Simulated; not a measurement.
**Vibrations of species on Mo(110)**

Aim: bond lengths and vibrational modes of species bound on Mo(110).

Main program and level: unnamed code; DFT PBE, scalar-relativistic, plane waves, PAW; PAW set soft_1.

## 1. The bulk crystal behind the slab

Symmetry: Im-3m, No. 229, cubic system. Conventional cell: a = 3.160 Å, b = 3.160 Å, c = 3.160 Å, α = 90.00°, β = 90.00°, γ = 90.00°. Mo has 8 Mo at 2.74 Å nearest.

## 2. Relaxation of the host

The host crystal is relaxed at the same level, and its volume sets the scale of the cells that follow.

input.yaml

```yaml
crystal:
  lattice:
    - [-1.58, 1.58, 1.58]
    - [1.58, -1.58, 1.58]
    - [1.58, 1.58, -1.58]
  atoms:
    - { symbol: Mo, position: [0.0, 0.0, 0.0] }
kpoints:
  mp_grid: { grid: [22, 22, 22] }
hamiltonian:
  xc: pbe
  pseudopotentials: { kind: paw, paw: { folder: soft_1 } }
scf:
  occupations: { method: methfessel_paxton, width: 0.15 }
output:
  forces: true
  stress: true
  eigenvalues: true
relax:
  adjacent_minimum: "off"
  f_tol: 0.002
  max_steps: 60
  cell: { stress_tol: 0.02 }
```

Run with:

```console
$ dft run input.yaml --threads 8 --pin off --max-ram 20480MiB --backend cpu --events-out ev --progress --plain --runs-dir out
```

Numbers of over 12 decimals in the logs are rounded to 6 here.

What it wrote:

```text
The last accepted step is kept in <dir> (removed where the run ends without a failure and the disk answers)
Engine: dft, aarch64-unknown-linux-gnu
Pseudopotentials: kind: paw
Pseudopotential: Mo, paw, valence charge 14, recommended cutoff 420 eV (normal), soft_1/Mo.paw
Functional definition: PBE
  parameter kappa = 0.804
  parameter beta = 0.066725
  exchange = pbe_x(kappa = kappa, mu = beta*pi^2/3)
[...]
--- Relaxed structure (3 steps of the walk, 2 accepted, 1 SCFs on fresh bases) ---
  F+E_penalty+E_count = -4956.05511797 eV   max|allowed force component| = 0.000e0 eV/Å   (the final SCF, on the basis selected at the relaxed cell)
  cell:  # Å, volume = 15.7886 Å³
    - [-1.580377, 1.580377, 1.580377]
    - [1.580377, -1.580377, 1.580377]
    - [1.580377, 1.580377, -1.580377]
  atoms:
    - { symbol: Mo, position: [0.0, 0.0, 0.0] }
[key lines of the parts left out:]
SCF converged after 3 iterations
Free energy (F): -4956.055118 eV
Fermi energy:    20.812748 eV
P = ⅓ Tr σ = 0.0006 GPa (0.006 kbar)
```

Elapsed: 3.5 s, on 8 threads of Arm Neoverse N1, shared host; peak memory 0.35 GiB; 22 s of CPU time.

Little changed from the start: no atom moved by 0.005 Å and no cell edge by 0.1 %.

Numbers from this step:

```yaml
pressure: 6.11e-4 GPa
volume_per_atom: 15.79 Å³
gap_on_the_k_mesh: 0 eV
```

The forces vanish by symmetry.

## 3. Relaxation in the fixed cell: Cl at the threefold hollow site, 1 monolayer

The slab carries Cl at the threefold hollow site, 1 monolayer. Its plane takes the lattice constant of the bulk relaxed at this level. The lowest layers are held, and the other atoms relax. The program lengthens the typed cell of 23.5 Å along the normal to 40.7 Å, as its cut-off of the electrostatics needs, and moves no atom.

System of this step: Cl at the threefold hollow site, 1 monolayer on Mo(110). The cell holds 5 atoms: 4 Mo and 1 Cl. Cell: a = 3.161 Å, b = 2.737 Å, c = 40.733 Å, α = 90.0°, β = 90.0°, γ = 54.7°. It derives from Mo. Vacuum lies along c.

input.yaml

```yaml
crystal:
  lattice:
    - [3.1607549407, 0.0, 0.0]
    - [1.5803774704, 2.2349938243, 0.0]
    - [0.0, 0.0, 23.4702858364]
  atoms:
    - { symbol: Mo, position: [0.5, 0.0, 0.319629] }
    - { symbol: Mo, position: [0.0, 0.0, 0.414856] }
    - { symbol: Mo, position: [0.5, 0.0, 0.510082] }
    - { symbol: Mo, position: [0.0, 0.0, 0.605309] }
    - { symbol: Cl, position: [0.375, 0.25, 0.680371] }
  periodic: [true, true, false]
kpoints:
  mp_grid: { grid: [12, 12, 1] }
hamiltonian:
  xc: pbe
  pseudopotentials: { kind: paw, paw: { folder: soft_1 } }
scf:
  occupations: { method: methfessel_paxton, width: 0.15 }
output:
  forces: true
  eigenvalues: true
relax:
  adjacent_minimum: "off"
  f_tol: 0.003
  max_steps: 120
  constraints: [{ sites: [0, 1] }]
```

What it wrote:

```text
Warning: crystal.periodic: the lattice vector that does not repeat stood 0.000° off the slab's normal, 23.470 Å along it as the deck builds it. The run solves the slab on a vector along the normal, 40.733 Å long, with every atom where it was (on the deck's vector they left 15.00 Å outside them, and the widest stretch free of ions among them is 2.24 Å). A fractional position that the run reports is one of the run's ce [...]
[...]
crystal.periodic: the lattice vector that does not repeat stood 0.000° off the slab's normal, 23.470 Å along it as the deck builds it. The run solves the slab on a vector along the normal, 40.733 Å long, with every atom where it was (on the deck's vector they left 15.00 Å outside them, and the widest stretch free of ions among them is 2.24 Å). A fractional position that the run reports is one of the run's cell, which [...]
[...]
Crystal: 5 atoms, lattice volume = 287.752 Å³
Basis set: ecut = 420 eV, 5703 PW (Γ), exchange–correlation on 48×40×576 points (8 copies of the dense FFT grid, shifted against one another)
Bands: 38, of which v1, the nominal top of the filled ones, is band 32 counted from 1 (31 counted from 0)
Symmetry: 2 space group operations
[...]
k-points: 43 of 144 (time reversal used)
[...]
SCF iter   1: F=—  HF=-20905.691237 eV  |F-HF|=—  |Δ(HF+E_count)|=         —  Δρ=4.99e-2  dr2=2.29e1  ethr=3.10e-3  ⟨swp⟩=12.3  Hψ=11483  notcnv=0
[...]
SCF iter  10: F=-20902.398883 eV  HF=-20902.398883 eV  |F-HF|=5.28e-8  |Δ(HF+E_count)|=   1.22e-7  S|Δr|=    0.00e0  Δρ=2.79e-6  dr2=4.63e-8  ethr=3.57e-10  ⟨swp⟩=17.5  Hψ=10827  notcnv=0
SCF 1 converged in 10 iterations: F = -20902.398883 eV  dr2 = 4.63e-8
[...]
relax step   1: F+E_penalty+E_count = -20902.39888267 eV  Δ(F+E_penalty+E_count) = +0.000e0 eV  max|allowed force component| = 1.127e0 eV/Å  Δτ_max = 0.0000 Å  (10 SCF iters, dr2 threshold 2.25e-7 eV, accepted)
[...]
SCF iter   6: F=-20902.457436 eV  HF=-20902.457480 eV  |F-HF|=4.42e-5  |Δ(HF+E_count)|=   7.41e-6  S|Δr|=    0.00e0  Δρ=7.20e-5  dr2=5.28e-5  ethr=1.26e-7  ⟨swp⟩=15.9  Hψ=12295  notcnv=0
SCF 2 converged in 6 iterations: F = -20902.457436 eV  dr2 = 5.28e-5
relax step   2: F+E_penalty+E_count = -20902.45743584 eV  Δ(F+E_penalty+E_count) = -5.855e-2 eV  max|allowed force component| = 6.675e-1 eV/Å  Δτ_max = 0.1920 Å  (6 SCF iters, dr2 threshold 7.93e-5 eV, accepted)
SCF iter   1: F=—  HF=-20902.532606 eV  |F-HF|=—  |Δ(HF+E_count)|=         —  Δρ=5.65e-3  dr2=1.24e-1  ethr=2.01e-3  ⟨swp⟩=5.3  Hψ=4160  notcnv=0  defer=29
[...]
SCF iter   6: F=-20902.512029 eV  HF=-20902.512035 eV  |F-HF|=5.74e-6  |Δ(HF+E_count)|=   5.74e-6  S|Δr|=    0.00e0  Δρ=2.78e-5  dr2=6.86e-6  ethr=4.42e-8  ⟨swp⟩=17.8  Hψ=10940  notcnv=0
SCF 3 converged in 6 iterations: F = -20902.512029 eV  dr2 = 6.86e-6
relax step   3: F+E_penalty+E_count = -20902.51202892 eV  Δ(F+E_penalty+E_count) = -5.459e-2 eV  max|allowed force component| = 3.367e-1 eV/Å  Δτ_max = 0.0867 Å  (6 SCF iters, dr2 threshold 2.78e-5 eV, accepted)
[...]
relax step   4: F+E_penalty+E_count = -20902.51638058 eV  Δ(F+E_penalty+E_count) = -4.352e-3 eV  max|allowed force component| = 2.394e-1 eV/Å  Δτ_max = 0.0580 Å  (5 SCF iters, dr2 threshold 2.88e-5 eV, accepted)
[...]
relax step   5: F+E_penalty+E_count = -20902.51836749 eV  Δ(F+E_penalty+E_count) = -1.987e-3 eV  max|allowed force component| = 1.296e-2 eV/Å  Δτ_max = 0.0153 Å  (5 SCF iters, dr2 threshold 1.46e-5 eV, accepted)
[...]
relax step   6: F+E_penalty+E_count = -20902.51837323 eV  Δ(F+E_penalty+E_count) = -5.743e-6 eV  max|allowed force component| = 1.324e-2 eV/Å  Δτ_max = 0.0000 Å  (5 SCF iters, accepted)
[...]
relax step   7: F+E_penalty+E_count = -20902.51838523 eV  Δ(F+E_penalty+E_count) = -1.200e-5 eV  max|allowed force component| = 3.185e-3 eV/Å  Δτ_max = 0.0033 Å  (6 SCF iters, dr2 threshold 1.10e-8 eV, accepted)
SCF iter   1: F=—  HF=-20902.518124 eV  |F-HF|=—  |Δ(HF+E_count)|=         —  Δρ=5.36e-5  dr2=9.04e-6  ethr=2.57e-7  ⟨swp⟩=2.4  Hψ=2986  notcnv=0
[...]
SCF iter   5: F=-20902.518386 eV  HF=-20902.518386 eV  |F-HF|=3.79e-9  |Δ(HF+E_count)|=   1.80e-9  S|Δr|=    0.00e0  Δρ=4.79e-7  dr2=9.45e-10  ethr=1.43e-11  ⟨swp⟩=11.3  Hψ=9664  notcnv=0
SCF 8 converged in 5 iterations: F = -20902.518386 eV  dr2 = 9.45e-10
relax step   8: F+E_penalty+E_count = -20902.51838643 eV  Δ(F+E_penalty+E_count) = -1.196e-6 eV  max|allowed force component| = 1.494e-4 eV/Å  Δτ_max = 0.0010 Å  (5 SCF iters, accepted)
SCF converged after 5 iterations
[...]
Free energy (F): -20902.518386 eV
[...]
Internal energy: -20902.519238 eV  (E = F + TS)
E sigma→0 (E₀):  -20902.518599 eV
Entropy (-TS):   0.000852 eV (0.170 meV/atom)
Fermi energy:    -4.417085 eV
[...]
--- Forces (eV/Å), atoms counted from 1 ---
  atom   1  Mo     0.00000000     0.02172143     0.65816273
  atom   2  Mo    -0.00000000    -0.02148247    -0.65807069
  atom   3  Mo    -0.00000000    -0.00010144    -0.00000388
  atom   4  Mo    -0.00000000    -0.00014941     0.00002021
  atom   5  Cl     0.00000000     0.00001702    -0.00010214
  max |Σ_I F_I| component: 6.23e-6 eV/Å
--- Band table (eV; the first three rows and the last of 43) ---
  k-point 0: bands = [... 28 lower, -5.8872, -5.8102, -5.2245, -5.1619, -4.0490, -3.6577, -3.4669, -3.1701, ... 2 higher]
  k-point 1: bands = [... 28 lower, -5.7828, -5.6952, -5.4290, -5.2929, -4.5596, -4.1047, -4.0620, -3.7558, ... 2 higher]
  k-point 2: bands = [... 28 lower, -5.9263, -5.8013, -5.4928, -5.1336, -4.9194, -4.8767, -4.5580, -4.2475, ... 2 higher]
  k-point 42: bands = [... 28 lower, -5.8656, -5.7060, -5.4389, -5.1861, -4.2252, -3.8003, -3.0639, -2.8341, ... 2 higher]
--- Relaxed structure (8 steps of the walk, 8 accepted, 0 SCFs on fresh bases) ---
  F+E_penalty+E_count = -20902.51838643 eV   max|allowed force component| = 1.494e-4 eV/Å
  cell:  # Å, volume = 287.7519 Å³
    - [3.1607549407, -3.535536102853424e-11, 0.0]
    - [1.580377470375, 2.234994, 0.0]
    - [0.0, 0.0, 40.733436]
  atoms:
    - { symbol: Mo, position: [0.5, 0.0, 0.184168] }
    - { symbol: Mo, position: [0.0, 0.0, 0.239037] }
    - { symbol: Mo, position: [0.502501, -0.00500129, 0.293689] }
    - { symbol: Mo, position: [0.016378, -0.032757, 0.347832] }
    - { symbol: Cl, position: [0.359505, 0.280990, 0.394218] }
```

It took 86 s on 8 threads; peak memory 0.98 GiB; 11 min of CPU time.

This run has no spin polarisation although its electron count is odd.

Relaxation path:

| step | energy less that of the first step (eV) | largest force component (eV/Å) |
| --- | --- | --- |
| 1 | 0.0000 | 1.1267 |
| 2 | -0.0586 | 0.6675 |
| 3 | -0.1131 | 0.3367 |
| 4 | -0.1175 | 0.2394 |
| 5 | -0.1195 | 0.0130 |
| 6 | -0.1195 | 0.0132 |
| 7 | -0.1195 | 0.0032 |
| 8 | -0.1195 | 0.0001 |

Forces are held to the 2 operations that the run works with; a distortion that breaks them can't arise in this run.

The atoms that moved most (Å):

| atom | dx | dy | dz | length |
| --- | --- | --- | --- | --- |
| Cl5 | 0.000 | 0.069 | 0.089 | 0.113 |
| Mo4 | 0.000 | -0.073 | -0.038 | 0.083 |
| Mo3 | 0.000 | -0.011 | -0.009 | 0.014 |

The relaxed structure:

```cif
data_structure
_symmetry_space_group_name_H-M 'P 1'
_symmetry_Int_Tables_number 1
_cell_length_a 3.1608
_cell_length_b 2.7373
_cell_length_c 40.7334
_cell_angle_alpha 90.000
_cell_angle_beta 90.000
_cell_angle_gamma 54.736
_cell_volume 287.75
loop_
_atom_site_label
_atom_site_type_symbol
_atom_site_fract_x
_atom_site_fract_y
_atom_site_fract_z
_atom_site_occupancy
Mo1 Mo 0.50000 0.00000 0.18417 1
Mo2 Mo 0.00000 0.00000 0.23904 1
Mo3 Mo 0.50250 0.99500 0.29369 1
Mo4 Mo 0.01638 0.96724 0.34783 1
Cl5 Cl 0.35951 0.28099 0.39422 1
```

The largest force component left on a free atom is 0.15 meV/Å.

## 4. Force constants among chosen sites: Cl at the threefold hollow site, 1 monolayer

Only 2 sites are displaced (1 Mo and 1 Cl), with their periodic images, and all others stay at rest. This gives the modes that are localised on these sites for less work than the whole matrix.

input.yaml, the sections that differ from step 3:

```yaml
crystal:
  lattice:
    - [3.1607549407, 0.0, 0.0]
    - [1.5803774704, 2.2349938243, 0.0]
    - [0.0, 0.0, 40.7334357064]
  atoms:
    - { symbol: Mo, position: [0.5, 0.0, 0.1841677202] }
    - { symbol: Mo, position: [0.0, 0.0, 0.23903677] }
    - { symbol: Mo, position: [0.5025006434, -0.0050012869, 0.293689394] }
    - { symbol: Mo, position: [0.0163784288, -0.0327568576, 0.3478320293] }
    - { symbol: Cl, position: [0.3595052407, 0.2809895186, 0.3942182812] }
  periodic: [true, true, false]
output:
  eigenvalues: true
phonons:
  method: fd
  supercell: [1, 1, 1]
  displaced_sites: [3, 4]
  rigid_motions: translations
# kpoints, hamiltonian, scf: as in step 3
# relax: removed
```

What it wrote:

```text
[...]
Crystal: 5 atoms, lattice volume = 287.752 Å³
Basis set: ecut = 420 eV, 5703 PW (Γ), exchange–correlation on 48×40×576 points (8 copies of the dense FFT grid, shifted against one another)
Bands: 38, of which v1, the nominal top of the filled ones, is band 32 counted from 1 (31 counted from 0)
Symmetry: 2 space group operations
k-points: 43 of 144 (time reversal used)
[...]
SCF iter   1: F=—  HF=-20905.731370 eV  |F-HF|=—  |Δ(HF+E_count)|=         —  Δρ=5.01e-2  dr2=2.01e1  ethr=3.10e-3  ⟨swp⟩=12.2  Hψ=11457  notcnv=0
[...]
SCF iter  13: F=-20902.518386 eV  HF=-20902.518386 eV  |F-HF|=9.02e-10  |Δ(HF+E_count)|=   1.78e-9  S|Δr|=    0.00e0  Δρ=8.48e-8  dr2=3.27e-11  ethr=1.00e-12  ⟨swp⟩=18.0  Hψ=11715  notcnv=0
SCF 1 converged in 13 iterations: F = -20902.518386 eV  dr2 = 3.27e-11
[...]
SCF iter   8: F=-20902.518360 eV  HF=-20902.518360 eV  |F-HF|=1.42e-10  |Δ(HF+E_count)|=  2.80e-10  S|Δr|=    0.00e0  Δρ=1.98e-8  dr2=1.44e-12  ethr=1.00e-12  ⟨swp⟩=11.2  Hψ=11841  notcnv=0
SCF 2 converged in 8 iterations: F = -20902.518360 eV  dr2 = 1.44e-12
[...]
SCF iter   4: F=-20902.518361 eV  HF=-20902.518361 eV  |F-HF|=6.18e-11  |Δ(HF+E_count)|=  5.71e-10  S|Δr|=    0.00e0  Δρ=3.36e-8  dr2=4.85e-12  ethr=1.00e-12  ⟨swp⟩=11.1  Hψ=14256  notcnv=0
SCF 3 converged in 4 iterations: F = -20902.518361 eV  dr2 = 4.85e-12
Symmetry: 1 space group operations
k-points: 74 of 144 (time reversal used)
[...]
SCF iter   9: F=-20902.518361 eV  HF=-20902.518361 eV  |F-HF|=2.91e-10  |Δ(HF+E_count)|=   1.23e-9  S|Δr|=    0.00e0  Δρ=2.78e-8  dr2=5.47e-12  ethr=1.00e-12  ⟨swp⟩=11.3  Hψ=20135  notcnv=0
SCF 4 converged in 9 iterations: F = -20902.518361 eV  dr2 = 5.47e-12
[...]
SCF iter   5: F=-20902.518361 eV  HF=-20902.518361 eV  |F-HF|=2.11e-10  |Δ(HF+E_count)|=  5.82e-11  S|Δr|=    0.00e0  Δρ=1.85e-8  dr2=2.38e-12  ethr=1.00e-12  ⟨swp⟩=10.9  Hψ=19424  notcnv=0
SCF 5 converged in 5 iterations: F = -20902.518361 eV  dr2 = 2.38e-12
[...]
SCF iter   8: F=-20902.518369 eV  HF=-20902.518369 eV  |F-HF|=6.55e-11  |Δ(HF+E_count)|=  3.64e-12  S|Δr|=    0.00e0  Δρ=1.62e-8  dr2=2.43e-12  ethr=1.00e-12  ⟨swp⟩=11.0  Hψ=11477  notcnv=0
SCF 6 converged in 8 iterations: F = -20902.518369 eV  dr2 = 2.43e-12
[...]
SCF iter   4: F=-20902.518369 eV  HF=-20902.518369 eV  |F-HF|=8.37e-11  |Δ(HF+E_count)|=  2.07e-10  S|Δr|=    0.00e0  Δρ=2.19e-8  dr2=2.39e-12  ethr=1.00e-12  ⟨swp⟩=10.3  Hψ=12517  notcnv=0
SCF 7 converged in 4 iterations: F = -20902.518369 eV  dr2 = 2.39e-12
[...]
SCF iter   9: F=-20902.518370 eV  HF=-20902.518370 eV  |F-HF|=1.49e-10  |Δ(HF+E_count)|=  6.33e-10  S|Δr|=    0.00e0  Δρ=1.87e-8  dr2=1.40e-12  ethr=1.00e-12  ⟨swp⟩=11.5  Hψ=20797  notcnv=0
SCF 8 converged in 9 iterations: F = -20902.518370 eV  dr2 = 1.40e-12
[...]
SCF iter   4: F=-20902.518370 eV  HF=-20902.518370 eV  |F-HF|=1.49e-10  |Δ(HF+E_count)|=  3.78e-10  S|Δr|=    0.00e0  Δρ=2.65e-8  dr2=4.21e-12  ethr=1.00e-12  ⟨swp⟩=11.4  Hψ=20799  notcnv=0
SCF 9 converged in 4 iterations: F = -20902.518370 eV  dr2 = 4.21e-12
SCF converged after 13 iterations
[...]
Free energy (F): -20902.518386 eV
[...]
Internal energy: -20902.519238 eV  (E = F + TS)
E sigma→0 (E₀):  -20902.518599 eV
Entropy (-TS):   0.000852 eV (0.170 meV/atom)
Fermi energy:    -4.417074 eV
[...]
--- Forces (eV/Å), atoms counted from 1 ---
  atom   1  Mo     0.00000000     0.02172174     0.65816814
  atom   2  Mo    -0.00000000    -0.02148230    -0.65807306
  atom   3  Mo    -0.00000000    -0.00010261    -0.00001506
  atom   4  Mo    -0.00000000    -0.00015219     0.00000184
  atom   5  Cl     0.00000000     0.00001518    -0.00008261
  max |Σ_I F_I| component: 7.41e-7 eV/Å
--- Band table (eV; the first three rows and the last of 43) ---
  k-point 0: bands = [... 28 lower, -5.8872, -5.8102, -5.2245, -5.1619, -4.0490, -3.6577, -3.4668, -3.1701, ... 2 higher]
  k-point 1: bands = [... 28 lower, -5.7828, -5.6952, -5.4290, -5.2929, -4.5596, -4.1047, -4.0620, -3.7558, ... 2 higher]
  k-point 2: bands = [... 28 lower, -5.9263, -5.8013, -5.4928, -5.1336, -4.9194, -4.8767, -4.5579, -4.2474, ... 2 higher]
  k-point 42: bands = [... 28 lower, -5.8656, -5.7060, -5.4388, -5.1861, -4.2252, -3.8003, -3.0638, -2.8341, ... 2 higher]
--- Phonons: 8 displaced members + reference (amplitude 0.0025 Å, Σ member SCF iterations 51) ---
  symmetry images taken by strict's conditions (phonons.symmetry_images: auto; settled by no image being taken that strict refuses)
  force constants formed among 2 of 5 sites (Mo 3, Cl 4); the other 3 at rest. The modes move the named sites alone.
  the frequencies, the zero-point energy and the sums are of the block with the acoustic sum rule laid on its rows. Row sums over every site: 1.5e-4 eV/Å² at the most
  transpose residual: 1.7e-4 eV/Å²
  largest component of a force at the reference: 1.5e-4 eV/Å on a named site, 6.6e-1 eV/Å on a site at rest
  frequencies among the named sites at Γ of the cell (cm⁻¹): 66.22 76.11 97.68 120.74 228.56 327.31
  unstable modes among the named sites: 0
  frequencies as built, with no sum rule (cm⁻¹): 66.22 76.11 97.68 120.74 228.56 327.31
  zero-point energy: 0.056823 eV/cell   skipped modes (ω ≤ 0): 0
  not written: the harmonic force-constant file, the file of eigenvectors (these modes' are written with the force constants), the density of states and the dispersion, which are of every site
```

The job ended after 2 min (8 threads; peak memory 1.2 GiB; 16 min of CPU time).

This run has no spin polarisation, although Mo can carry a moment.

The other atoms of the cell are at rest; shares are of the kinetic energy, a minus sign marks an imaginary mode, and where like sites share a mode the one named is one choice of several. Modes of the displaced sites:

| mode | frequency (cm⁻¹) | share of Mo (%) | share of Cl (%) | site with the largest share | its share (%) |
| --- | --- | --- | --- | --- | --- |
| 1 | 66.2 | 87 | 13 | Mo4 | 87 |
| 2 | 76.1 | 65 | 35 | Mo4 | 65 |
| 3 | 97.7 | 13 | 87 | Cl5 | 87 |
| 4 | 120.7 | 68 | 32 | Mo4 | 68 |
| 5 | 228.6 | 35 | 65 | Cl5 | 65 |
| 6 | 327.3 | 31 | 69 | Cl5 | 69 |

The same force constants with another mass on the added atoms, against the natural mean mass; listed are the real modes with at least half of their motion on these atoms, followed through small steps of mass, less those that pass through avoided crossings, where the squared overlap of new and old mass-weighted patterns is under 0.8. Modes after a change of mass:

| substitution | mode | frequency (cm⁻¹) | after (cm⁻¹) | ratio |
| --- | --- | --- | --- | --- |
| 37Cl | 3 | 97.7 | 95.9 | 1.018 |
| 37Cl | 5 | 228.6 | 225.5 | 1.014 |
| 37Cl | 6 | 327.3 | 322.7 | 1.014 |

The highest mode of the block lies at 327.3 cm⁻¹; the acoustic sum rule moved it by 0.0 cm⁻¹.

(Continued in part 2 of 2.)

[Logs are printed without paths, hosts, clocks, repeated set-up lines and the standing remarks that a program may print on its own settings, such as how far it seeks lower states.]

[Hosts, paths, dates, database ids (printed as entryN), source tags and the programs' standing remarks are cut or masked in the printed files.]
